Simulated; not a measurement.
# Simulated STM of Ni monolayer on Fe(100), started ferromagnetic, part 5 of 5

Wanted: filled- and empty-state images of Ni monolayer on Fe(100), started ferromagnetic.

Plane-wave DFT, PBE, built-in PAW (the session's first sound run).

So far, work function, upper face (eV): step 2 (relaxation, PBE) 4.44; step 3 (images and spectra, PBE) 4.42; step 4 (another functional: hamiltonian.xc = "lda") 4.82; step 5 (another functional: hamiltonian.xc = "r2scan") 4.19.

## 7. The same run with other settings

Level of this step: plane-wave DFT, PBE, built-in PAW; Tersoff-Hamann images.

An input spoilt on purpose, to show how the run answers: it repeats the earlier run that gave the images with efield.amplitude to 5.0, and scf.max_iter set to 60; its output block differs too.

Input file input.yaml:

```yaml
crystal:
  lattice:
    - [4.058792924, 0.0, 0.0]
    - [0.0, 4.058792924, 0.0]
    - [0.0, 0.0, 24.1228181818]
  atoms:
    - { symbol: Fe, position: [0.0, 0.5, 0.3523634733], spin: 2.5 }
    - { symbol: Fe, position: [0.5, 0.0, 0.3523634733], spin: 2.5 }
    - { symbol: Fe, position: [0.0, 0.0, 0.4118507185], spin: 2.5 }
    - { symbol: Fe, position: [0.5, 0.5, 0.4118507185], spin: 2.5 }
    - { symbol: Fe, position: [0.0, 0.5, 0.4716010173], spin: 2.5 }
    - { symbol: Fe, position: [0.5, 0.0, 0.4716010173], spin: 2.5 }
    - { symbol: Fe, position: [0.0, 0.0, 0.5295574355], spin: 2.5 }
    - { symbol: Fe, position: [0.5, 0.5, 0.5295574355], spin: 2.5 }
    - { symbol: Fe, position: [0.0, 0.5, 0.5898430171], spin: 2.5 }
    - { symbol: Fe, position: [0.5, 0.0, 0.5898430171], spin: 2.5 }
    - { symbol: Ni, position: [0.0, 0.0, 0.643182661], spin: 3.0 }
    - { symbol: Ni, position: [0.5, 0.5, 0.643182661], spin: 3.0 }
magnetization:
  spin_polarized: true
kpoints:
  mp_grid: { grid: [16, 16, 1] }
hamiltonian:
  xc: pbe
scf:
  occupations: { method: fermi_dirac, width: 0.05 }
  convergence: { dr2_threshold: 1.0e-09 }
  n_extra_bands: 25
  max_iter: 60
efield:
  axis: 3
  dipole_correction: true
  ramp_position: 0.97
  ramp_width: 0.06
  amplitude: 5.0
output:
  band_densities: [{ e_range: [-0.5, 0] }, { e_range: [0, 0.5] }]
  write_potential: true
  write_density: true
  volumetric_format: npy
```

Started as:

```console
$ dft run input.yaml --threads 4 --pin off --max-ram 12288MiB --backend cpu --events-out ev --progress --plain --runs-dir out
```

Numbers of over 12 decimals in the logs are rounded to 6 here.

What it wrote:

```text
Warning: the band count 123 (scf.n_extra_bands) hosts the net moment |M| = 31.0000 μB (N_el = 196) but caps the reachable moment at 2·n_bands − N_el = 50.0000 μB, below the 137 bands that the automatic rule leaves for it — a moment growing past the seed, or the majority channel's smearing tail, pins there with fewer empty majority states than that count leaves; raise or omit scf.n_extra_bands unless the cap is intended
Warning: where an SCF of this run starts from atoms to list the orders of its open shells, Ni (sites 10, 11, from 0) starts with 2.00 μB on its 3d shell, in the place of the 3.00 μB that the deck gives it: its open shells can hold no more by Hund's first rule. To start from spheres of the given moment, type scf.initial_density.shell_occupations: []
scf.n_extra_bands = 25 over 98 filled bands (N_el = 196.0): the run solves 123 bands
Engine: dft, aarch64-unknown-linux-gnu
Pseudopotentials: kind: paw
Pseudopotential: Fe, paw, valence charge 16, recommended cutoff 420 eV (normal), Fe.paw
Pseudopotential: Ni, paw, valence charge 18, recommended cutoff 420 eV (normal), Ni.paw
Functional definition: PBE
  parameter kappa = 0.804
  parameter beta = 0.066725
  exchange = pbe_x(kappa = kappa, mu = beta*pi^2/3)
  correlation = pbe_c(beta = beta)
Crystal: 12 atoms, lattice volume = 397.394 Å³
Basis set: ecut = 420 eV, 7809 PW (Γ)
Bands: 123, of which v1, the nominal top of the filled ones, is band 98 counted from 1 (97 counted from 0)
Symmetry: 16 space group operations
k-points: 45 of 256
Non-local potential: Fe, projectors of the file, l = 0: 3, l = 1: 2, l = 2: 3, l = 3: 1
Non-local potential: Ni, projectors of the file, l = 0: 3, l = 1: 2, l = 2: 3, l = 3: 1
PAW form: soft (Blöchl's): semilocal exchange-correlation on the pseudo side does not see the compensation charge
PAW one-centre angular grid: Fe, 590 points (default); XC on 64 Gauss nodes
PAW one-centre angular grid: Ni, 590 points (default); XC on 64 Gauss nodes
Initial density: superposition of atomic densities (neutral atoms: chi_scale 0, normalization atom, screened)
Starting moments: Σ|m| = 31 μB on 12 of 12 sites
Initial wavefunctions: pseudopotential atomic-orbital guess
Functional: x = pbe(κ = 0.804, μ = 0.219515), c = pbe(β = 0.066725)
SCF iter   1: F=—  HF=-56489.386297 eV  |F-HF|=—  |Δ(HF+E_count)|=         —  Δρ=5.53e-2 (↑3.01e-2 ↓5.53e-2)  dr2=6.26e1  dr2_m=5.62e0  M=28.757 μB ∫|m|=29.101 μB  β_m=1.00  ethr=3.10e-3  p=4.759 e·Å  D=2.17e0 V/Å  ΔV_dip=-52.28 eV  dr2_dipole=3.86e0  V_vac-E_F(+/−)=38.57/3.14 eV  ⟨swp⟩=14.0  Hψ=83616  notcnv=0  defer=23
Mixer restart at iter 1: flushing history
[...]
SCF iter   8: F=—  HF=-56491.128649 eV  |F-HF|=—  |Δ(HF+E_count)|=   3.08e-3  Δρ=3.72e-4 (↑3.72e-4 ↓3.40e-4)  dr2=1.20e-3  dr2_m=2.98e-4  M=28.003 μB ∫|m|=29.504 μB  β_m=0.79  ethr=8.80e-6  p=4.684 e·Å  D=2.13e0 V/Å  ΔV_dip=-51.45 eV  dr2_dipole=4.40e-4  V_vac-E_F(+/−)=35.06/-0.72 eV  ⟨swp⟩=3.6  Hψ=24089  notcnv=0  defer=360
SCF iter   9: F=—  HF=-56491.129647 eV  |F-HF|=—  |Δ(HF+E_count)|=   9.98e-4  Δρ=3.54e-4 (↑2.81e-4 ↓3.54e-4)  dr2=9.52e-4  dr2_m=8.66e-5  M=28.003 μB ∫|m|=29.501 μB  β_m=0.65  ethr=6.10e-7  p=4.685 e·Å  D=2.13e0 V/Å  ΔV_dip=-51.46 eV  dr2_dipole=7.74e-7  V_vac-E_F(+/−)=35.08/-0.69 eV  ⟨swp⟩=3.8  Hψ=27096  notcnv=0  defer=360
[...]
SCF iter  15: F=—  HF=-56491.129447 eV  |F-HF|=—  |Δ(HF+E_count)|=   9.87e-8  Δρ=2.44e-6 (↑1.50e-6 ↓2.44e-6)  dr2=2.71e-8  dr2_m=6.57e-9  M=28.007 μB ∫|m|=29.504 μB  β_m=0.56  ethr=6.83e-11  p=4.686 e·Å  D=2.13e0 V/Å  ΔV_dip=-51.48 eV  dr2_dipole=2.54e-11  V_vac-E_F(+/−)=35.07/-0.69 eV  ⟨swp⟩=3.7  Hψ=26929  notcnv=0  defer=360
SCF iter  16: F=—  HF=-56491.129447 eV  |F-HF|=—  |Δ(HF+E_count)|=   1.71e-9  Δρ=1.00e-6 (↑1.00e-6 ↓7.24e-7)  dr2=1.04e-8  dr2_m=1.28e-9  M=28.007 μB ∫|m|=29.504 μB  β_m=0.53  ethr=1.38e-11  p=4.686 e·Å  D=2.13e0 V/Å  ΔV_dip=-51.48 eV  dr2_dipole=1.90e-9  V_vac-E_F(+/−)=35.07/-0.69 eV  ⟨swp⟩=3.8  Hψ=25362  notcnv=0  defer=360
SCF iter  17: F=—  HF=-56491.129447 eV  |F-HF|=—  |Δ(HF+E_count)|=   8.59e-9  Δρ=6.02e-7 (↑2.76e-7 ↓6.02e-7)  dr2=1.79e-9  dr2_m=4.93e-10  M=28.007 μB ∫|m|=29.504 μB  β_m=0.73  ethr=5.31e-12  p=4.686 e·Å  D=2.13e0 V/Å  ΔV_dip=-51.48 eV  dr2_dipole=2.87e-10  V_vac-E_F(+/−)=35.07/-0.69 eV  ⟨swp⟩=3.2  Hψ=21202  notcnv=0  defer=360
SCF iter  18: F=—  HF=-56491.129447 eV  |F-HF|=—  |Δ(HF+E_count)|=  7.28e-11  Δρ=3.07e-7 (↑3.07e-7 ↓2.51e-7)  dr2=6.75e-10  dr2_m=5.44e-11  M=28.007 μB ∫|m|=29.504 μB  β_m=0.67  ethr=1.00e-12  p=4.686 e·Å  D=2.13e0 V/Å  ΔV_dip=-51.48 eV  dr2_dipole=2.26e-14  V_vac-E_F(+/−)=35.07/-0.69 eV  ⟨swp⟩=3.8  Hψ=26104  notcnv=0  defer=360
SCF iter  19: F=-56491.129447 eV  HF=-56491.129447 eV  |F-HF|=3.78e-10  |Δ(HF+E_count)|=  2.26e-10  Δρ=1.57e-7 (↑1.53e-7 ↓1.57e-7)  dr2=2.72e-10  dr2_m=2.03e-11  M=28.007 μB ∫|m|=29.504 μB  ethr=1.00e-12  p=4.686 e·Å  D=2.13e0 V/Å  ΔV_dip=-51.48 eV  dr2_dipole=1.76e-12  V_vac-E_F(+/−)=35.07/-0.69 eV  ⟨swp⟩=15.7  Hψ=68736  notcnv=0
WARN: efield: at this solve's end the planar-averaged density reaches 7.66e-3 e/Å³ inside the ramp window [0.9285, 0.2273] (bound 1e-5 e/Å³); the window's nearer edge stands 3.02 Å from this solve's nearest atom along the axis. Its free energy, forces, stress, dipole, levels and responses can be off, and this figure does not tell by how much. The cell may have no vacuum along `efield.axis`. A short vacuum, a low `basis.ecutwfc` or `basis.ecutrho_ratio` and negative occupations (`scf.occupations.method`) can put density there. See the manual's quickstart, § The vacuum guard
SCF 1 converged in 19 iterations: F = -56491.129447 eV  dr2 = 2.72e-10
[...]
WARN: The output density's exchange-correlation potential varies sharply where the density is thin. Do not read a vacuum level from v_tot or v_xc, or from such a field of the output density. On a cell that repeats whose density bears no net charge and no dipole along the vacuum's axis use v_es (v_loc + v_h of the components); under efield.dipole_correction with no amplitude use v_es + v_field, which holds any externa [...]
NSCF: frozen V_eff on 45 k-points
```

Wall time 10 min (4 threads of Arm Neoverse V1, shared host); peak memory 4.5 GiB.

The run was cut off at the time limit after its SCF cycle had converged; no result of it is taken.

The fault put into the input: a field far too strong.

## 8. What came out

```json
{"work function": "4.42 eV", "filled states, sample bias -0.1 V, setpoint the mean density at 2.5 Å": "corrugation 0.20 Å, highest over Ni", "filled states, sample bias -0.1 V, setpoint the mean density at 4 Å": "corrugation 0.034 Å, highest over Ni", "filled states, sample bias -0.5 V, setpoint the mean density at 2.5 Å": "corrugation 0.16 Å, highest over Ni", "filled states, sample bias -0.5 V, setpoint the mean density at 4 Å": "corrugation 0.021 Å, highest over Ni", "filled states, sample bias -1 V, setpoint the mean density at 2.5 Å": "corrugation 0.13 Å, highest over Ni", "filled states, sample bias -1 V, setpoint the mean density at 4 Å": "corrugation 0.017 Å, highest over Ni", "empty states, sample bias +0.1 V, setpoint the mean density at 2.5 Å": "corrugation 0.25 Å, highest over Ni", "empty states, sample bias +0.1 V, setpoint the mean density at 4 Å": "corrugation 0.046 Å, highest over Ni", "empty states, sample bias +0.5 V, setpoint the mean density at 2.5 Å": "corrugation 0.26 Å, highest over Ni", "empty states, sample bias +0.5 V, setpoint the mean density at 4 Å": "corrugation 0.064 Å, highest over Ni", "empty states, sample bias +1 V, setpoint the mean density at 2.5 Å": "corrugation 0.24 Å, highest over Ni", "empty states, sample bias +1 V, setpoint the mean density at 4 Å": "corrugation 0.059 Å, highest over Ni"}
```

The bright spots lie over Ni in the filled states and over Ni in the empty states, with corrugations from 0.017 to 0.26 Å. Between 3 and 5 Å the density falls as exp(−2κz) with κ from 1.08 to 1.15 Å⁻¹, so the current drops by a factor of 8.7 to 10 per ångström. A spin-polarised tip changes the corrugation; over all biases run the largest change is from 0.24 to 0.21 Å. Windows of 0.1 eV or less hold few states of the mesh, so their images are sensitive to sampling. The Tersoff-Hamann model takes an s-wave tip and leaves out forces between tip and sample. Images nearer than 3 Å are at the edge of what it can describe. The in-plane cell was held at the value typed in, not relaxed. The magnetic order is the one reached from the typed start; other orders were not compared.

[Logs are printed without paths, hosts, clocks, repeated set-up lines and the standing remarks that a program may print on its own settings, such as how far it seeks lower states.]

[Hosts, paths, dates, database ids (printed as entryN), source tags and the programs' standing remarks are cut or masked in the printed files.]
